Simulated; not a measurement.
# Elastic response of random alloy of the zinc-blende GaP-InP line, x = 0.5 (64 atoms)

Aim: relax random alloy of the zinc-blende GaP-InP line, x = 0.5 (64 atoms), then change its volume and shape to read moduli from the stress.

Program: an electronic-structure code. Level of theory: Kohn-Sham DFT, LDA, PAW (set soft_2), plane waves. Results are calculated unless marked as measured.

### 1. Starting point

The cell holds 64 atoms: 16 In, 32 P and 16 Ga. Cell: a = 11.470 Å, b = 11.470 Å, c = 11.470 Å, α = 90.0°, β = 90.0°, γ = 90.0°. It derives from GaP (zinc-blende GaP-InP) and InP, repeated 2×2×2. Zinc-blende GaP-InP: 64 atoms, 16 of 32 Ga sites given to In at random, cell and internal coordinates interpolated linearly between the end members (Vegard's rule); not relaxed, displaced by a Gaussian of 0.02 Å. Lattice constants are starting values near those of PBE.

Limits known from the start: The Brillouin zone is sampled at Γ only.

### 2. Single point at the start

A single point comes first, to see the forces before anything moves.

input.yaml

```yaml
crystal:
  lattice:
    - [11.47, 0.0, 0.0]
    - [0.0, 11.47, 0.0]
    - [0.0, 0.0, 11.47]
  atoms:
    - { symbol: In, position: [0.00283, 0.99893, 0.99908] }
    - { symbol: P, position: [0.12313, 0.12651, 0.12099] }
    - { symbol: Ga, position: [0.00304, 0.24867, 0.25056] }
    - { symbol: P, position: [0.12457, 0.37755, 0.37141] }
    - { symbol: Ga, position: [0.24944, 0.99933, 0.25198] }
    - { symbol: P, position: [0.37308, 0.1247, 0.37347] }
    - { symbol: Ga, position: [0.25007, 0.25102, 0.99808] }
    - { symbol: P, position: [0.377, 0.37657, 0.12588] }
    - { symbol: In, position: [0.00157, 0.99881, 0.49979] }
    - { symbol: P, position: [0.12337, 0.12453, 0.62592] }
    - { symbol: Ga, position: [0.99879, 0.24931, 0.7488] }
    - { symbol: P, position: [0.12353, 0.37383, 0.87498] }
    - { symbol: Ga, position: [0.24805, 0.00041, 0.75289] }
    - { symbol: P, position: [0.37629, 0.12467, 0.87345] }
    - { symbol: Ga, position: [0.2487, 0.25295, 0.50009] }
    - { symbol: P, position: [0.37389, 0.37533, 0.62866] }
    - { symbol: Ga, position: [0.00021, 0.50108, 0.00052] }
    - { symbol: P, position: [0.12439, 0.62301, 0.12439] }
    - { symbol: Ga, position: [0.99964, 0.75102, 0.25146] }
    - { symbol: P, position: [0.12662, 0.8755, 0.37654] }
    - { symbol: In, position: [0.24868, 0.50218, 0.25089] }
    - { symbol: P, position: [0.37448, 0.62585, 0.37487] }
    - { symbol: In, position: [0.25197, 0.75265, 0.00381] }
    - { symbol: P, position: [0.37256, 0.87248, 0.12412] }
    - { symbol: Ga, position: [0.00028, 0.50153, 0.50055] }
    - { symbol: P, position: [0.12147, 0.62447, 0.62644] }
    - { symbol: In, position: [0.0004, 0.75133, 0.74961] }
    - { symbol: P, position: [0.12465, 0.87533, 0.87571] }
    - { symbol: Ga, position: [0.25035, 0.50021, 0.74883] }
    - { symbol: P, position: [0.37566, 0.62521, 0.87697] }
    - { symbol: Ga, position: [0.25209, 0.75032, 0.49935] }
    - { symbol: P, position: [0.37389, 0.87574, 0.62513] }
    - { symbol: Ga, position: [0.4994, 8.0e-05, 0.99892] }
    - { symbol: P, position: [0.62622, 0.12422, 0.12714] }
    - { symbol: In, position: [0.5007, 0.25104, 0.24809] }
    - { symbol: P, position: [0.6253, 0.37629, 0.37334] }
    - { symbol: In, position: [0.74954, 6.0e-05, 0.24761] }
    - { symbol: P, position: [0.87555, 0.12648, 0.3735] }
    - { symbol: In, position: [0.75061, 0.24771, 0.99993] }
    - { symbol: P, position: [0.87218, 0.37696, 0.12571] }
    - { symbol: Ga, position: [0.49996, 0.99865, 0.50222] }
    - { symbol: P, position: [0.62843, 0.12176, 0.62716] }
    - { symbol: In, position: [0.50284, 0.25059, 0.74791] }
    - { symbol: P, position: [0.62651, 0.37468, 0.87395] }
    - { symbol: In, position: [0.74786, 0.00096, 0.75138] }
    - { symbol: P, position: [0.87391, 0.12591, 0.873] }
    - { symbol: Ga, position: [0.7514, 0.25008, 0.49967] }
    - { symbol: P, position: [0.87482, 0.37652, 0.62631] }
    - { symbol: In, position: [0.50092, 0.50024, 0.00014] }
    - { symbol: P, position: [0.62608, 0.62541, 0.12619] }
    - { symbol: In, position: [0.49946, 0.74575, 0.25181] }
    - { symbol: P, position: [0.62881, 0.87577, 0.37483] }
    - { symbol: Ga, position: [0.74976, 0.49979, 0.25003] }
    - { symbol: P, position: [0.87304, 0.6241, 0.37326] }
    - { symbol: In, position: [0.75043, 0.74948, 0.00086] }
    - { symbol: P, position: [0.8747, 0.87672, 0.12537] }
    - { symbol: In, position: [0.50382, 0.49669, 0.49887] }
    - { symbol: P, position: [0.62657, 0.62941, 0.62457] }
    - { symbol: In, position: [0.50008, 0.74961, 0.75232] }
    - { symbol: P, position: [0.6245, 0.87619, 0.87444] }
    - { symbol: Ga, position: [0.74778, 0.50055, 0.75088] }
    - { symbol: P, position: [0.87725, 0.62481, 0.87392] }
    - { symbol: In, position: [0.75098, 0.75042, 0.50049] }
    - { symbol: P, position: [0.87487, 0.87702, 0.62564] }
kpoints:
  mp_grid: { grid: [1, 1, 1] }
hamiltonian:
  xc: lda
scf:
  occupations: { method: fermi_dirac, width: 0.05 }
output:
  forces: true
```

On the command line:

```console
dft run input.yaml --threads 4 --pin off --max-ram 8192MiB --backend cpu --events-out ev --progress --plain --runs-dir out
```

Numbers of over 12 decimals in the logs are rounded to 6 here.

What it wrote:

```text
[...]
Pseudopotentials: kind: paw
Pseudopotential: In, paw, valence charge 13, recommended cutoff 420 eV (normal), In.paw
Pseudopotential: P, paw, valence charge 5, recommended cutoff 420 eV (normal), P.paw
Pseudopotential: Ga, paw, valence charge 13, recommended cutoff 420 eV (normal), Ga.paw
[... 3 lines on functional and potentials left out ...]
Crystal: 64 atoms, lattice volume = 1509.004 Å³
Basis set: ecut = 420 eV, 29423 PW (Γ)
Bands: 352, of which v1, the nominal top of the filled ones, is band 288 counted from 1 (287 counted from 0)
Symmetry: 1 space group operations
Space group: P1 (ITA 1), of the structure as read, at distance tolerance 1.1e-4 Å
k-points: 1
[... 10 lines on functional and potentials left out ...]
Initial density: superposition of atomic densities (neutral atoms: chi_scale 0, normalization atom), corrected by the library's trained network
Initial wavefunctions: pseudopotential atomic-orbital guess
[...]
SCF iter   1: F=—  HF=-169866.400575 eV  |F-HF|=—  |Δ(HF+E_count)|=         —  Δρ=5.83e-3  dr2=3.88e-1  ethr=1.77e-3  ⟨swp⟩=8.0  Hψ=1561  notcnv=0  defer=18
preconditioner: auto → Resta (q_TF=auto, 2.324 Å⁻¹)  ε∞=3.9  [insulator: Δε(μ)=0.517 eV  Ē_g=13.412 eV  σ=0.050 eV  W_gap=0.99  n_scr=304 (ndim 8)  ℏωp=22.9 eV  f_vac=0.022  D(μ)=0.65/eV (n_scr^D=0)  ε∞_Penn≈3.9]
SCF iter   2: F=—  HF=-169866.246345 eV  |F-HF|=—  |Δ(HF+E_count)|=   1.54e-1  Δρ=2.55e-3  dr2=7.77e-2  ethr=6.74e-5  ⟨swp⟩=2.0  Hψ=565  notcnv=0  defer=42
SCF iter   3: F=—  HF=-169866.225937 eV  |F-HF|=—  |Δ(HF+E_count)|=   2.04e-2  Δρ=4.74e-4  dr2=3.48e-3  ethr=1.35e-5  ⟨swp⟩=2.0  Hψ=513  notcnv=0  defer=23
automatic band count: iteration 3 solves 333 bands in place of 352: the levels show a gap, and the empty bands left out lie too high to hold charge; the band table lists the bands solved (type scf.n_extra_bands for more)
SCF iter   4: F=—  HF=-169866.226498 eV  |F-HF|=—  |Δ(HF+E_count)|=   5.61e-4  Δρ=3.28e-4  dr2=1.43e-3  ethr=6.04e-7  ⟨swp⟩=2.0  Hψ=594  notcnv=0  defer=23
SCF iter   5: F=—  HF=-169866.225177 eV  |F-HF|=—  |Δ(HF+E_count)|=   1.32e-3  Δρ=6.34e-5  dr2=9.94e-5  ethr=2.49e-7  ⟨swp⟩=2.0  Hψ=594  notcnv=0  defer=23
SCF iter   6: F=—  HF=-169866.225123 eV  |F-HF|=—  |Δ(HF+E_count)|=   5.36e-5  Δρ=3.78e-5  dr2=1.68e-5  ethr=1.72e-8  ⟨swp⟩=2.0  Hψ=608  notcnv=0  defer=23
SCF iter   7: F=—  HF=-169866.225121 eV  |F-HF|=—  |Δ(HF+E_count)|=   2.30e-6  Δρ=7.62e-6  dr2=2.04e-6  ethr=2.92e-9  ⟨swp⟩=2.0  Hψ=593  notcnv=0  defer=23
SCF iter   8: F=—  HF=-169866.225121 eV  |F-HF|=—  |Δ(HF+E_count)|=   9.99e-8  Δρ=2.99e-6  dr2=2.21e-7  ethr=3.53e-10  ⟨swp⟩=2.0  Hψ=608  notcnv=0  defer=23
SCF iter   9: F=-169866.225121 eV  HF=-169866.225121 eV  |F-HF|=1.03e-8  |Δ(HF+E_count)|=   4.82e-8  Δρ=1.04e-6  dr2=1.69e-8  ethr=1.74e-11  ⟨swp⟩=5.0  Hψ=1199  notcnv=0
SCF 1 converged in 9 iterations: F = -169866.225121 eV  dr2 = 1.69e-8
[...]
SCF converged after 9 iterations
Free energy (F): -169866.225121 eV
Harris-Foulkes:  -169866.225121 eV  (|F-HF|=1.03e-8)
Internal energy: -169866.217020 eV  (E = F + TS)
E sigma→0 (E₀):  -169866.221071 eV
Entropy (-TS):   -0.008101 eV (-0.127 meV/atom)
Fermi energy:    6.706738 eV
--- Per-component energies (eV) ---
[...]
Σ components = -169866.225121   (vs F -169866.225121, Δ=0.00e0)
--- Forces (eV/Å), atoms counted from 1 ---
  atom   1  In    -0.50468221     0.21875131    -0.10842146
  atom   2  P      1.03604628     0.67568089     1.09340232
  atom   3  Ga    -0.29853813     0.23016246    -0.13405462
  atom   4  P     -0.74007149    -0.92369870     1.15187666
[...]
atom  64  P     -0.02588321    -0.09696403     0.02522328
  max |Σ_I F_I| component: 1.36e-5 eV/Å
```

Wall time 24 s (4 threads of Arm Neoverse N1, shared host); peak memory 1.7 GiB.

In the SCF lines HF is the Harris–Foulkes energy and dr2 the Hartree energy of the density residual, in eV; the loop may stop once dr2 is under the threshold and the program's other checks hold. Hψ counts applications of the Hamiltonian.

The r.m.s. force at the start is 0.56 eV/Å.

### 3. Cell and atoms relaxed

Cell and atoms are freed together, to release stress as well as forces.

input.yaml

```yaml
crystal:
  lattice:
    - [11.47, 0.0, 0.0]
    - [0.0, 11.47, 0.0]
    - [0.0, 0.0, 11.47]
  atoms:
    [... the 64 atom lines of step 2 ...]
kpoints:
  mp_grid: { grid: [1, 1, 1] }
hamiltonian:
  xc: lda
scf:
  occupations: { method: fermi_dirac, width: 0.05 }
output:
  forces: true
relax:
  f_tol: 0.05
  max_steps: 150
  cell: {}
```

What it wrote:

```text
[...]
Crystal: 64 atoms, lattice volume = 1509.004 Å³
Basis set: ecut = 420 eV, 29423 PW (Γ)
Bands: 352, of which v1, the nominal top of the filled ones, is band 288 counted from 1 (287 counted from 0)
Symmetry: 1 space group operations
[...]
k-points: 1
[...]
SCF iter   1: F=—  HF=-169866.400574 eV  |F-HF|=—  |Δ(HF+E_count)|=         —  Δρ=5.83e-3  dr2=3.88e-1  ethr=1.77e-3  ⟨swp⟩=8.0  Hψ=1561  notcnv=0  defer=18
[...]
SCF iter   9: F=-169866.225121 eV  HF=-169866.225121 eV  |F-HF|=9.72e-9  |Δ(HF+E_count)|=   5.08e-8  Δρ=1.02e-6  dr2=1.67e-8  ethr=1.74e-11  ⟨swp⟩=5.0  Hψ=1210  notcnv=0
SCF 1 converged in 9 iterations: F = -169866.225121 eV  dr2 = 1.67e-8
[...]
relax step   1: F+E_penalty+E_count = -169866.22512092 eV  Δ(F+E_penalty+E_count) = +0.000e0 eV  max|allowed force component| = 1.898e0 eV/Å  Δτ_max = 0.0000 Å  P = -3.341 GPa  Ω = 1509.004 Å³  (9 SCF iters, dr2 threshold 1.00e-7 eV, accepted)
[...]
relax step   2: F+E_penalty+E_count = -169870.77096662 eV  Δ(F+E_penalty+E_count) = -4.546e0 eV  max|allowed force component| = 3.821e-1 eV/Å  Δτ_max = 0.1997 Å  P = -1.001 GPa  Ω = 1436.129 Å³  energy of the carried Pulay correction = +1.747e-2 eV  (7 SCF iters, dr2 threshold 6.40e-6 eV, accepted)
[...]
relax step   3: F+E_penalty+E_count = -169871.02234158 eV  Δ(F+E_penalty+E_count) = -2.514e-1 eV  max|allowed force component| = 9.244e-2 eV/Å  Δτ_max = 0.0667 Å  P = +0.404 GPa  Ω = 1408.309 Å³  energy of the carried Pulay correction = +2.437e-2 eV  (6 SCF iters, dr2 threshold 6.40e-6 eV, accepted)
[...]
relax step   4: F+E_penalty+E_count = -169871.04220827 eV  Δ(F+E_penalty+E_count) = -1.987e-2 eV  max|allowed force component| = 1.128e-2 eV/Å  Δτ_max = 0.0158 Å  P = -0.018 GPa  Ω = 1415.778 Å³  energy of the carried Pulay correction = +2.250e-2 eV  (6 SCF iters, dr2 threshold 6.16e-7 eV, accepted)
[...]
relax step   5: F+E_penalty+E_count = -169871.02253466 eV  Δ(F+E_penalty+E_count) = +1.967e-2 eV  max|allowed force component| = 1.129e-2 eV/Å  Δτ_max = 0.0000 Å  P = -0.026 GPa  Ω = 1415.778 Å³  stress off target by 4.03e-2 GPa  SCF on the basis re-selected at this cell (its energy is not comparable with the rows above)  (7 SCF iters)
basis re-selected at this cell: Δ(F+E_penalty+E_count) = +1.967e-2 eV, ΔP = -0.008 GPa vs the last step (what re-selecting the basis moved, of the pressure what is left beyond the Pulay correction that the steps carried, after the strain that the cell walked since its last selection, [...]
SCF converged after 7 iterations
Free energy (F): -169871.022535 eV
[...]
Internal energy: -169871.022299 eV  (E = F + TS)
E sigma→0 (E₀):  -169871.022417 eV
Entropy (-TS):   -0.000236 eV (-0.004 meV/atom)
Fermi energy:    7.691875 eV
[...]
--- Forces (eV/Å), atoms counted from 1 ---
  atom   1  In     0.00473537    -0.00038303     0.00368729
  atom   2  P     -0.00349301     0.00017941    -0.00166908
  atom   3  Ga     0.00331981     0.01128694     0.00652708
  atom   4  P     -0.00055105     0.00246240    -0.00291414
  atom   5  Ga     0.00822125    -0.00179396     0.00012377
  atom   6  P      0.00226108    -0.00001074     0.00137682
  atom   7  Ga    -0.00473895    -0.00327770     0.00781270
  atom   8  P     -0.00071505    -0.00214225    -0.00240998
  atom   9  In    -0.00357013     0.00405881     0.00569590
  atom  10  P      0.00568107    -0.00341830    -0.00599823
  atom  11  Ga     0.00837354    -0.00207477     0.00801396
  atom  12  P     -0.00199245     0.00123587    -0.00524037
  atom  13  Ga    -0.00455609     0.00142900     0.00098246
  atom  14  P      0.00137718    -0.00393796    -0.00025706
[...]
atom  63  In    -0.00894431    -0.00076819    -0.00698116
  atom  64  P      0.00334489    -0.00215646     0.00106187
  max |Σ_I F_I| component: 1.48e-5 eV/Å
--- Stress (GPa, compression-positive) ---
       -0.027101       0.014162       0.003080
        0.014162      -0.024885       0.004707
        0.003080       0.004707      -0.026108
  P = ⅓ Tr σ = -0.0260 GPa (-0.260 kbar)
--- Relaxed structure (4 steps of the walk, 4 accepted, 1 SCFs on fresh bases) ---
  F+E_penalty+E_count = -169871.02253466 eV   max|allowed force component| = 1.129e-2 eV/Å   (the final SCF, on the basis selected at the relaxed cell)
  cell:  # Å, volume = 1415.7784 Å³
    - [11.231580, 0.000692376, -0.000472823]
    - [0.000692376, 11.232971, -0.00108117]
    - [-0.000472823, -0.00108117, 11.221730]
  atoms:
    - { symbol: In, position: [0.00649724, 1.004600, 1.002700] }
    - { symbol: P, position: [0.131049, 0.134531, 0.135971] }
    - { symbol: Ga, position: [0.00309804, 0.254382, 0.253605] }
    - { symbol: P, position: [0.119191, 0.366571, 0.384782] }
[...]
- { symbol: P, position: [0.877262, 0.875537, 0.624744] }
```

Elapsed: 1.9 min, on 4 threads; peak memory 1.7 GiB.

The relaxation converged after 4 steps, with a largest force component of 0.011 eV/Å.

### 4. Single point at the relaxed geometry

The electronic structure is read at the final geometry, in a run of its own.

input.yaml

```yaml
crystal:
  lattice:
    - [11.23158, 0.00069, -0.00047]
    - [0.00069, 11.23297, -0.00108]
    - [-0.00047, -0.00108, 11.22173]
  atoms:
    - { symbol: In, position: [0.0065, 0.0046, 0.0027] }
    - { symbol: P, position: [0.13105, 0.13453, 0.13597] }
    - { symbol: Ga, position: [0.0031, 0.25438, 0.25361] }
    - { symbol: P, position: [0.11919, 0.36657, 0.38478] }
    - { symbol: Ga, position: [0.24889, 0.00297, 0.2531] }
    - { symbol: P, position: [0.36433, 0.1216, 0.38375] }
    [... 52 atom lines left out ...]
    - { symbol: In, position: [0.49498, 0.7522, 0.74734] }
    - { symbol: P, position: [0.61617, 0.8817, 0.88379] }
    - { symbol: Ga, position: [0.75813, 0.49517, 0.74771] }
    - { symbol: P, position: [0.87765, 0.60947, 0.87503] }
    - { symbol: In, position: [0.75269, 0.74578, 0.49779] }
    - { symbol: P, position: [0.87726, 0.87554, 0.62474] }
kpoints:
  mp_grid: { grid: [1, 1, 1] }
hamiltonian:
  xc: lda
scf:
  occupations: { method: fermi_dirac, width: 0.05 }
output:
  forces: true
  stress: true
  populations: true
  dos:
    method: { smearing: { sigma: 0.08 } }
    de: 0.1
    projected: { site_lists: { Ga: [Ga], In: [In], P: [P] } }
  eigenvalues: true
  write_density: true
  write_potential: true
  volumetric_format: npy
```

What it wrote:

```text
[...]
Crystal: 64 atoms, lattice volume = 1415.778 Å³
Basis set: ecut = 420 eV, 27625 PW (Γ)
Bands: 352, of which v1, the nominal top of the filled ones, is band 288 counted from 1 (287 counted from 0)
Symmetry: 1 space group operations
[...]
k-points: 1
[...]
SCF iter   1: F=—  HF=-169871.210384 eV  |F-HF|=—  |Δ(HF+E_count)|=         —  Δρ=5.96e-3  dr2=3.58e-1  ethr=1.77e-3  ⟨swp⟩=8.0  Hψ=1564  notcnv=0  defer=11
[...]
SCF iter   9: F=-169871.022571 eV  HF=-169871.022571 eV  |F-HF|=9.02e-9  |Δ(HF+E_count)|=   4.21e-8  Δρ=8.22e-7  dr2=9.73e-9  ethr=1.74e-11  ⟨swp⟩=22.0  Hψ=3202  notcnv=0
SCF 1 converged in 9 iterations: F = -169871.022571 eV  dr2 = 9.73e-9
[...]
SCF converged after 9 iterations
Free energy (F): -169871.022571 eV
[...]
Internal energy: -169871.022335 eV  (E = F + TS)
E sigma→0 (E₀):  -169871.022453 eV
Entropy (-TS):   -0.000236 eV (-0.004 meV/atom)
Fermi energy:    7.691862 eV
[...]
--- Forces (eV/Å), atoms counted from 1 ---
  atom   1  In     0.00446067    -0.00044677     0.00332649
  atom   2  P     -0.00352899     0.00028508    -0.00118872
  atom   3  Ga     0.00307186     0.01163090     0.00567202
  atom   4  P     -0.00021672     0.00263576    -0.00255156
  atom   5  Ga     0.00797038    -0.00200111     0.00018081
  atom   6  P      0.00184327    -0.00050342     0.00118252
  atom   7  Ga    -0.00524547    -0.00305327     0.00747577
  atom   8  P     -0.00115060    -0.00167355    -0.00185774
  atom   9  In    -0.00345669     0.00451890     0.00628077
  atom  10  P      0.00605989    -0.00404205    -0.00556201
  atom  11  Ga     0.00813133    -0.00218248     0.00735673
  atom  12  P     -0.00163512     0.00126508    -0.00494012
  atom  13  Ga    -0.00549773     0.00126697     0.00067928
  atom  14  P      0.00174581    -0.00401283    -0.00077252
[...]
atom  63  In    -0.00960146    -0.00052205    -0.00667924
  atom  64  P      0.00354435    -0.00260319     0.00135126
  max |Σ_I F_I| component: 1.82e-5 eV/Å
--- Stress (GPa, compression-positive) ---
       -0.027119       0.014418       0.002857
        0.014418      -0.024898       0.004802
        0.002857       0.004802      -0.026153
  P = ⅓ Tr σ = -0.0261 GPa (-0.261 kbar)
--- Band table (eV) ---
[...]
--- Löwdin populations: 64 sites ---
  site symbol       q [e]
     0     In     12.7295
     1      P      5.0454
     2     Ga     12.9824
[...]
63      P      5.2260
  spilling = 0.002525 (of n_electrons = 576.000000)
```

The job ended after 41 s (4 threads; peak memory 1.6 GiB; 2.6 min of CPU time).

Read from the output:

| Property | Result |
| --- | --- |
| free energy | -169871.0226 eV |
| free energy per atom | -2654.2347 eV/atom |
| SCF cycles | 9 |
| pressure | -0.02606 GPa |
| r.m.s. force component | 0.00387 eV/Å |
| longest force | 0.0133 eV/Å |
| Fermi energy | 7.692 eV |
| gap (highest filled to lowest empty level) | 0.9564 eV |
| spilling of the projection | 0.002525 |

(Continued in part 2 of 3.)

[Logs are printed without paths, hosts, clocks, repeated set-up lines and the standing remarks that a program may print on its own settings, such as how far it seeks lower states.]

[Hosts, paths, dates, database ids (printed as entryN), source tags and the programs' standing remarks are cut or masked in the printed files.]
